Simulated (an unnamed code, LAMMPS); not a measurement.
# Glassy 29TiO2-71Al2O3 (mol %) (137 atoms): cheaper and dearer calculations compared, part 2 of 2

Aim: see how far forces, energy, pressure and gap of glassy 29TiO2-71Al2O3 (mol %) (137 atoms) move when the settings change, and what each change costs. A setting counts as converged where the r.m.s. difference of forces stays under 1 % of the r.m.s. force.

unnamed code; Kohn-Sham DFT, PBE, PAW (set soft_2), plane waves.

The cell: 9 Ti, 44 Al and 84 O. The quench rate of 1000 K/ps far exceeds what a furnace or splat quench reaches. The network of bonds at the start is that of the classical potential that made the cell. Only the Γ point is sampled in the main run, in a cell whose shortest periodic width is 11 Å.

So far. Step 10 (A run with a doubtful setting): The fault in the input: a U on a shell that isn't there (hamiltonian.hubbard = {"sites": [{"species": "Al", "l": "f", "u_eff": 30.0}]}). The fix is to take out hamiltonian.hubbard. Step 11 (Changed: scf.mixing.preconditioner = "local_kerker"): Forces differ from the reference by 0.018 meV/Å r.m.s., 0.0018 % of their size, well within a tolerance of 1 %.

## 13. What the reference run shows

The comparisons rest on this run, so its electronic structure is set out here.

Neighbours are counted within 2.38 Å (O-Al), 2.64 Å (O-Ti).

Length of the force by element and coordination:

| element | coordination | atoms | mean length of the force (eV/Å) | spread | least | most |
| --- | --- | --- | --- | --- | --- | --- |
| Al | all | 44 | 1.85 | 0.796 | 0.384 | 4.22 |
| Al | 4 | 24 | 1.90 | 0.695 | 0.810 | 3.60 |
| Al | 5 | 20 | 1.79 | 0.899 | 0.384 | 4.22 |
| O | all | 84 | 1.44 | 0.669 | 0.124 | 3.41 |
| O | 2 | 13 | 1.91 | 0.840 | 0.552 | 3.41 |
| O | 3 | 66 | 1.38 | 0.599 | 0.124 | 3.33 |
| O | 4 | 5 | 0.999 | 0.358 | 0.632 | 1.62 |
| Ti | all | 9 | 2.08 | 0.972 | 0.831 | 3.75 |
| Ti | 4 | 1 | 3.14 | 0 | 3.14 | 3.14 |
| Ti | 5 | 4 | 2.23 | 1.11 | 0.854 | 3.75 |
| Ti | 6 | 4 | 1.66 | 0.634 | 0.831 | 2.45 |

Intrinsic-atomic-orbital charges by element and coordination:

| element | coordination | atoms | mean charge (e) | spread | least | most |
| --- | --- | --- | --- | --- | --- | --- |
| Al | all | 44 | 1.33 | 0.0295 | 1.27 | 1.39 |
| Al | 4 | 24 | 1.34 | 0.0291 | 1.27 | 1.39 |
| Al | 5 | 20 | 1.31 | 0.0204 | 1.28 | 1.34 |
| O | all | 84 | -0.849 | 0.0712 | -0.962 | -0.651 |
| O | 2 | 13 | -0.810 | 0.0956 | -0.962 | -0.651 |
| O | 3 | 66 | -0.857 | 0.064 | -0.941 | -0.713 |
| O | 4 | 5 | -0.839 | 0.0486 | -0.889 | -0.749 |
| Ti | all | 9 | 1.44 | 0.0394 | 1.35 | 1.50 |
| Ti | 4 | 1 | 1.35 | 0 | 1.35 | 1.35 |
| Ti | 5 | 4 | 1.45 | 0.0157 | 1.43 | 1.47 |
| Ti | 6 | 4 | 1.45 | 0.0316 | 1.42 | 1.50 |

States in the cell by windows of 1 eV, zero at the Fermi level; the larger projections on atomic orbitals stand beside the total:

| from (eV) | to (eV) | total | O p | Ti d | Al p | O s |
| --- | --- | --- | --- | --- | --- | --- |
| -18 | -17 | 61.5 | 0.3 | 1.2 | 7.3 | 50.1 |
| -17 | -16 | 22.1 | 0.1 | 0.4 | 2.2 | 18.3 |
| -16 | -15 | 3.9 | 0.0 | 0.1 | 0.4 | 3.2 |
| -15 | -8 | 0.0 | 0.0 | 0.0 | 0.0 | 0.0 |
| -8 | -7 | 21.8 | 16.4 | 0.6 | 1.2 | 0.4 |
| -7 | -6 | 46.6 | 35.1 | 1.4 | 3.8 | 1.1 |
| -6 | -5 | 64.6 | 49.9 | 3.0 | 7.1 | 1.3 |
| -5 | -4 | 82.7 | 67.3 | 4.5 | 6.9 | 1.2 |
| -4 | -3 | 92.7 | 80.1 | 4.2 | 4.8 | 1.1 |
| -3 | -2 | 94.5 | 86.4 | 2.7 | 2.7 | 0.8 |
| -2 | -1 | 70.9 | 66.4 | 1.5 | 1.4 | 0.5 |
| -1 | 0 | 29.2 | 27.5 | 0.5 | 0.6 | 0.2 |
| 0 | 1 | 1.0 | 0.9 | 0.0 | 0.0 | 0.0 |
| 1 | 2 | 3.9 | 0.5 | 3.2 | 0.1 | 0.0 |
| 2 | 3 | 26.2 | 3.8 | 20.6 | 0.6 | 0.3 |
| 3 | 4 | 25.1 | 3.8 | 17.7 | 0.9 | 0.9 |
| 4 | 5 | 22.8 | 3.9 | 12.9 | 2.0 | 1.9 |

With fixed occupations the program's Fermi level is the highest filled level; weight inside the gap is the broadening of levels at its edges.

Between -26 and -18 eV lie 80 more states.

The stored curve holds about 672 of the 744 electrons; the rest, give or take the few that broadening carries across the Fermi level, lie in deeper levels below its range.

The levels nearest the highest filled one (over half full), pooled over k-points and spins:

| level less the highest filled one (eV) | occupation |
| --- | --- |
| -0.535 | 2 |
| -0.460 | 2 |
| -0.368 | 2 |
| -0.266 | 2 |
| -0.138 | 2 |
| 0 | 2 |
| 1.75 | 0 |
| 1.97 | 0 |
| 2.08 | 0 |
| 2.30 | 0 |
| 2.36 | 0 |
| 2.40 | 0 |

Valence density in the bc plane at fractional x = 0.346, with atoms of Ti and Al and O within 0.2 Å of it. It is the smooth field of the valence electrons, not physical close to the nuclei.

Ten steps, logarithmic in the rise over the least value, from '0' (0.0 e/Å³) to '9' (8.4 e/Å³), each cell a mean:
```
12211233321122212456532246765311
35543222222333223578753345654212
58875311124676433477756775322113
68985311135898532234458998411013
46764222234787421011247997310002
23332334333444210000123554310001
11112355533565310001123455420001
11112345435898522322123455420001
11122223224787546764322343210001
12333211112454358986321121100000
13566421112322247875322211000000
25898531123332123443233321000000
14787532223322122211245542100000
12344445432222233211246653210000
00112356532112344321134455521110
00112344321112344321112245532111
11234432111221223222111124554211
12356642112221112345421136887421
12356643212211112467642246897531
22233332111222222467642235665322
33211121112456532244432112332223
43211122213578752111111111211123
33211123322467742111111123332223
22111234321244432222211235654211
```
Columns run along b (11.4 Å), rows up along c (11.4 Å). Atoms in or near the plane, at fractional coordinates: Ti at (0.74, 0.84), Al at (0.97, 0.98), Al at (0.28, 0.14), Al at (0.23, 0.87), Al at (0.06, 0.69), O at (0.38, 0.84), O at (0.84, 0.23), O at (0.10, 0.50), O at (0.07, 0.86), O at (0.54, 0.59).

Electrostatic potential energy in the bc plane at fractional x = 0.346, with atoms of Ti and Al and O within 0.2 Å of it. With pseudopotentials it is smooth inside the atoms' cores, unlike the true potential.

Ten even steps from '0' (-31 eV) to '9' (11 eV), each cell a mean:
```
65899988899986555676799985246567
56788755578986555610277777678655
61027567657634777831363114789877
60006557656100699998740001589999
85358755578413899999851002689999
76568888888878999999986446899998
46656886886423689999988767999987
46755888884000479999877767999987
65557999984101476458655568999998
88788999997645771005555568999999
99646999999989984127755578999999
98100699999999999899887889999999
99312787899999888999986789999999
99988744589987666899985577789999
99998632478987556899998753468999
99998755689998767899999753468999
89998888889999888999999876668998
56874588889999988888999985103876
45675687667899987742599884002764
55689875555689988753587555447865
67899865775676788888875665689986
88999975555620289999864665689988
68999998778841378999986556788766
56899999999987666899998887677556
```
Columns run along b (11.4 Å; values clipped at the 3rd and 97th percentile), rows up along c (11.4 Å). Atoms in or near the plane, at fractional coordinates: Ti at (0.74, 0.84), Al at (0.97, 0.98), Al at (0.28, 0.14), Al at (0.23, 0.87), Al at (0.06, 0.69), O at (0.38, 0.84), O at (0.84, 0.23), O at (0.10, 0.50), O at (0.07, 0.86), O at (0.54, 0.59).

Mean intrinsic-atomic-orbital charges: Al +1.33, O -0.85, Ti +1.44 e. The largest share in the top eV of filled states is O p (95 % of the projected weight), and in the lowest eV of empty states Ti d (81 % of the projected weight).

## 14. Local order

These statistics describe the geometry on which the runs were made.

Density 3.32 g/cm³, 10.81 Å³ an atom.

Pair distribution functions g(r), in bins of 0.2 Å:

| r (Å) | total | O-O | O-Al | O-Ti | Al-Al | Al-Ti | Ti-Ti |
| --- | --- | --- | --- | --- | --- | --- | --- |
| 1.60 | 0.56 | 0.00 | 1.38 | 0.28 | 0.00 | 0.00 | 0.00 |
| 1.80 | 3.01 | 0.00 | 6.59 | 5.10 | 0.00 | 0.00 | 0.00 |
| 2.00 | 0.83 | 0.00 | 1.25 | 4.20 | 0.00 | 0.00 | 0.00 |
| 2.20 | 0.15 | 0.00 | 0.26 | 0.51 | 0.00 | 0.00 | 0.00 |
| 2.40 | 0.30 | 0.61 | 0.17 | 0.00 | 0.00 | 0.00 | 0.00 |
| 2.60 | 0.97 | 2.23 | 0.14 | 0.12 | 0.63 | 0.00 | 0.00 |
| 2.80 | 1.55 | 3.21 | 0.37 | 0.09 | 1.23 | 1.67 | 0.00 |
| 3.00 | 1.36 | 1.92 | 0.63 | 0.43 | 2.88 | 1.48 | 0.00 |
| 3.20 | 1.07 | 0.94 | 0.84 | 0.08 | 2.46 | 3.04 | 0.00 |
| 3.40 | 0.92 | 0.59 | 0.96 | 0.67 | 1.43 | 2.85 | 0.00 |
| 3.60 | 0.84 | 0.50 | 1.06 | 1.42 | 0.60 | 1.39 | 1.10 |
| 3.80 | 1.01 | 0.58 | 1.45 | 1.33 | 0.93 | 0.42 | 0.00 |
| 4.00 | 1.01 | 0.64 | 1.46 | 1.52 | 0.46 | 0.46 | 0.90 |
| 4.20 | 0.95 | 0.57 | 1.32 | 1.54 | 0.62 | 0.41 | 1.65 |
| 4.40 | 1.05 | 0.71 | 1.39 | 1.33 | 0.85 | 0.91 | 0.00 |
| 4.60 | 1.04 | 1.07 | 1.01 | 1.36 | 0.78 | 0.91 | 1.41 |
| 4.80 | 0.99 | 1.29 | 0.75 | 1.16 | 0.76 | 0.96 | 1.27 |
| 5.00 | 0.97 | 1.48 | 0.63 | 0.41 | 0.95 | 0.78 | 0.56 |
| 5.20 | 1.04 | 1.43 | 0.74 | 0.43 | 1.01 | 1.54 | 2.19 |
| 5.40 | 0.99 | 1.21 | 0.83 | 0.61 | 1.08 | 1.02 | 1.50 |
| 5.60 | 0.97 | 1.09 | 0.80 | 0.94 | 1.17 | 1.32 | 0.00 |

Bonds by pair of elements; cutoffs follow the first minimum of g(r), held within bounds set by covalent radii, and pairs that aren't listed don't count as bonded:

| pair A-B | cutoff (Å) | bonds | mean length (Å) | spread (Å) | shortest (Å) | B about A | A about B |
| --- | --- | --- | --- | --- | --- | --- | --- |
| O-Al | 2.38 | 196 | 1.82 | 0.132 | 1.62 | 2.33 | 4.46 |
| O-Ti | 2.64 | 48 | 1.93 | 0.132 | 1.70 | 0.571 | 5.33 |

How many atoms have how many bonded neighbours:

| element | mean | 2 | 3 | 4 | 5 | 6 |
| --- | --- | --- | --- | --- | --- | --- |
| Al | 4.46 | 0 | 0 | 24 | 20 | 0 |
| O | 2.90 | 13 | 66 | 5 | 0 | 0 |
| Ti | 5.33 | 0 | 0 | 1 | 4 | 4 |

Bond angles, per cent of each kind in bins of 5°:

| angle (°) | O-Al-O | Al-O-Al | O-Ti-O | Al-O-Ti |
| --- | --- | --- | --- | --- |
| 65–70 | 0.3 | 0.0 | 0.9 | 0.0 |
| 70–75 | 1.2 | 0.0 | 0.9 | 0.0 |
| 75–80 | 4.1 | 0.7 | 6.6 | 0.0 |
| 80–85 | 7.0 | 1.3 | 14.2 | 0.0 |
| 85–90 | 8.4 | 5.9 | 14.2 | 3.5 |
| 90–95 | 9.3 | 6.5 | 15.1 | 6.9 |
| 95–100 | 9.6 | 7.8 | 10.4 | 16.1 |
| 100–105 | 14.5 | 2.6 | 4.7 | 1.1 |
| 105–110 | 9.3 | 7.2 | 4.7 | 4.6 |
| 110–115 | 9.9 | 11.8 | 2.8 | 12.6 |
| 115–120 | 6.1 | 12.4 | 4.7 | 10.3 |
| 120–125 | 4.4 | 12.4 | 1.9 | 6.9 |
| 125–130 | 3.5 | 11.8 | 0.0 | 1.1 |
| 130–135 | 2.3 | 5.2 | 2.8 | 12.6 |
| 135–140 | 1.2 | 3.9 | 0.0 | 4.6 |
| 140–145 | 2.0 | 3.3 | 1.9 | 8.1 |
| 145–150 | 0.9 | 1.3 | 0.0 | 5.8 |
| 150–155 | 0.9 | 0.7 | 0.0 | 1.1 |
| 155–160 | 1.5 | 2.6 | 0.0 | 3.5 |
| 160–165 | 1.2 | 1.3 | 5.7 | 1.1 |
| 165–170 | 1.7 | 1.3 | 3.8 | 0.0 |
| 170–175 | 0.6 | 0.0 | 3.8 | 0.0 |
| 175–180 | 0.3 | 0.0 | 0.9 | 0.0 |

Bond angles (no mean is given where the spread exceeds 20°):

| angle | count | mean (°) | spread (°) |
| --- | --- | --- | --- |
| O-Al-O | 344 | - | - |
| Al-O-Al | 153 | 117 | 18.7 |
| O-Ti-O | 106 | - | - |
| Al-O-Ti | 87 | 120 | 19.9 |
| Ti-O-Ti | 1 | 139 | 0 |

Oxygen atoms by the number of network formers (Si, P, Ge, B, Al, As, Ga) bound to them:

| network formers bound to O | O atoms | per cent |
| --- | --- | --- |
| 0 | 0 | 0 |
| 1 | 10 | 11.9 |
| 2 | 39 | 46.4 |
| 3 | 32 | 38.1 |
| 4 | 3 | 3.6 |

Network units: each former by its oxygen neighbours and how many of them bridge to another former:

| former | O neighbours | bridging O | atoms |
| --- | --- | --- | --- |
| Al | 4 | 2 | 1 |
| Al | 4 | 3 | 6 |
| Al | 4 | 4 | 17 |
| Al | 5 | 4 | 2 |
| Al | 5 | 5 | 18 |

Bond length by coordination (bonds to H left out):

| element | coordination | atoms | mean bond length (Å) |
| --- | --- | --- | --- |
| Al | 4 | 24 | 1.76 |
| Al | 5 | 20 | 1.88 |
| O | 2 | 13 | 1.74 |
| O | 3 | 66 | 1.84 |
| O | 4 | 5 | 1.96 |
| Ti | 4 | 1 | 1.77 |
| Ti | 5 | 4 | 1.90 |
| Ti | 6 | 4 | 1.98 |

Rings of the network by King's shortest-path rule, up to 12 atoms, one path for each pair of neighbours; H, halogens, alkali and alkaline-earth atoms are left out, and the last column divides by all other atoms, bonded or not:

| ring size (atoms) | rings | per network atom |
| --- | --- | --- |
| 4 | 31 | 0.226 |
| 6 | 76 | 0.555 |
| 8 | 130 | 0.949 |
| 10 | 34 | 0.248 |
| 12 | 8 | 0.058 |

For some of the pairs, g(r) has its first main peak near 2.7 Å (O-O), 1.8 Å (O-Al), 1.9 Å (O-Ti) and 3.1 Å (Al-Al). Counting bonds as in the table, 55 % of Al atoms have 4, 79 % of O atoms have 3 and 44 % of Ti atoms have 5 and as many 6 bonded neighbours. Counting bonds to Al alone, not to Ti, 46 % of the oxygens join two of these atoms and 12 % one; 38 % join three; 4 % join four. The commonest Al unit has 5 oxygens, 5 of them shared with other formers (18 of 44 atoms). Rings of 8 atoms are the most common (47 % of those counted); sizes run from 4 to 12, where the search stops.

The surroundings of O96, which has 2 bonded neighbours where the commonest count for O is 3, nearest first, numbered as they follow in the input and with coordinates relative to it.

| atom | x | y | z | distance (Å) | bonds | intrinsic-atomic-orbital charge (e) | Fx | Fy | Fz (eV/Å) |
| --- | --- | --- | --- | --- | --- | --- | --- | --- | --- |
| O96 | 0.00 | 0.00 | 0.00 | 0.00 | 2 | -0.93 | -0.04 | -0.38 | 0.40 |
| Al26 | 0.25 | 1.57 | -0.55 | 1.68 | 4 | 1.34 | -1.13 | 0.30 | -0.89 |
| Al14 | 0.16 | -1.59 | 0.64 | 1.72 | 4 | 1.34 | -0.77 | 0.96 | 0.42 |
| O128 | 0.17 | 1.39 | -2.37 | 2.75 | 3 | -0.84 | -0.15 | -0.15 | -0.15 |
| O134 | 0.50 | -1.49 | 2.37 | 2.85 | 3 | -0.91 | 0.21 | 0.51 | -2.51 |
| O66 | 0.72 | -2.75 | -0.50 | 2.88 | 2 | -0.76 | 0.02 | 1.04 | -0.47 |
| O127 | -2.34 | -0.08 | -1.74 | 2.92 | 3 | -0.91 | -0.18 | 1.24 | 0.39 |
| O94 | -1.48 | -2.45 | 0.81 | 2.97 | 3 | -0.76 | 1.26 | -0.46 | -0.50 |
| O73 | -2.42 | -0.19 | 1.72 | 2.97 | 3 | -0.72 | 0.30 | 0.95 | 0.43 |
| O75 | 1.77 | 2.40 | -0.51 | 3.03 | 3 | -0.92 | 0.24 | 0.09 | 1.54 |
| Al38 | -1.39 | -1.36 | -2.41 | 3.10 | 4 | 1.36 | -2.17 | 0.95 | -0.62 |

The column of bonds counts only the pairs O-Al within 2.38 Å, O-Ti within 2.64 Å; other neighbours, such as metal atoms beside each other in a compound, aren't counted, and periodic images can show an atom twice.

## 15. Results

| Property | Result |
| --- | --- |
| free energy per atom | -685.9955 eV/atom |
| pressure | 11.18 GPa |
| r.m.s. force component | 1.031 eV/Å |
| gap (highest filled to lowest empty level) | 1.751 eV |
| wall time of the 8 DFT runs | 8.2 min |

In words: Tightening the reference moves its forces by 0.091 % with a cutoff of 600 eV and 0.40 % with the k-mesh 2×2×2, within the tolerance. Of the other numerical variants, scf.mixing.preconditioner = "local_kerker" (0.0018 %) stays within 1 % of the reference. Among the changes of functional, dispersion, potentials or spin set against this reference that can be judged, r2SCAN+rVV10 (500 eV) moves the forces most, by 74 meV/Å r.m.s. (7.2 %). Left aside here: spin polarised (0.021 meV/Å).

The highest filled and lowest empty levels differ by 1.75 eV (at Γ alone); a semilocal functional tends to put such gaps too low. In a disordered cell it changes from sample to sample, and tail or defect levels can set it. Counting bonds as in the table, 55 % of Al atoms have 4, 79 % of O atoms have 3 and 44 % of Ti atoms have 5 and as many 6 bonded neighbours.

Caveats: The force components of 1.0 eV/Å r.m.s. hold both thermal displacement and the mismatch between the potential that made the cell and DFT. The classical run held zero pressure, yet DFT finds 11 GPa in this frame, which points to a density or bond lengths far off those of this functional.

Wall times in the study that this comes from, which may hold more runs than are used here (Ti9Al44O84, 137 atoms), on shared hosts:

| program | run | level | k-mesh | cutoff | hardware | runs | wall time |
| --- | --- | --- | --- | --- | --- | --- | --- |
| unnamed code | SCF and DOS | PBE | 1×1×1 | 420 eV | 8 threads of Intel Xeon Platinum 8488C (Sapphire Rapids) | 2 | 14 to 16 s each |
| unnamed code | SCF and DOS | PBE, spin-polarised | 1×1×1 | 420 eV | 8 threads of Intel Xeon Platinum 8488C (Sapphire Rapids) | 1 | 84 s |
| unnamed code | SCF and DOS | PBE | 1×1×1 | 1380 eV | 8 threads of Intel Xeon Platinum 8488C (Sapphire Rapids) | 1 | 89 s |
| unnamed code | SCF and DOS | PBE | 2×2×2 | 420 eV | 8 threads of Intel Xeon Platinum 8488C (Sapphire Rapids) | 1 | 2.5 min |
| unnamed code | SCF and DOS | PBE | 1×1×1 | 600 eV | 8 threads of Intel Xeon Platinum 8488C (Sapphire Rapids) | 1 | 25 s |
| unnamed code | SCF and DOS | BLYP | 1×1×1 | 420 eV | 8 threads of Intel Xeon Platinum 8488C (Sapphire Rapids) | 1 | 17 s |
| unnamed code | SCF and DOS | r2SCAN+rVV10 | 1×1×1 | 500 eV | 8 threads of Intel Xeon Platinum 8488C (Sapphire Rapids) | 1 | 97 s |

[Logs are printed without paths, hosts, clocks, repeated set-up lines and the standing remarks that a program may print on its own settings, such as how far it seeks lower states.]

[Hosts, paths, dates, database ids (printed as entryN), source tags and the programs' standing remarks are cut or masked in the printed files.]
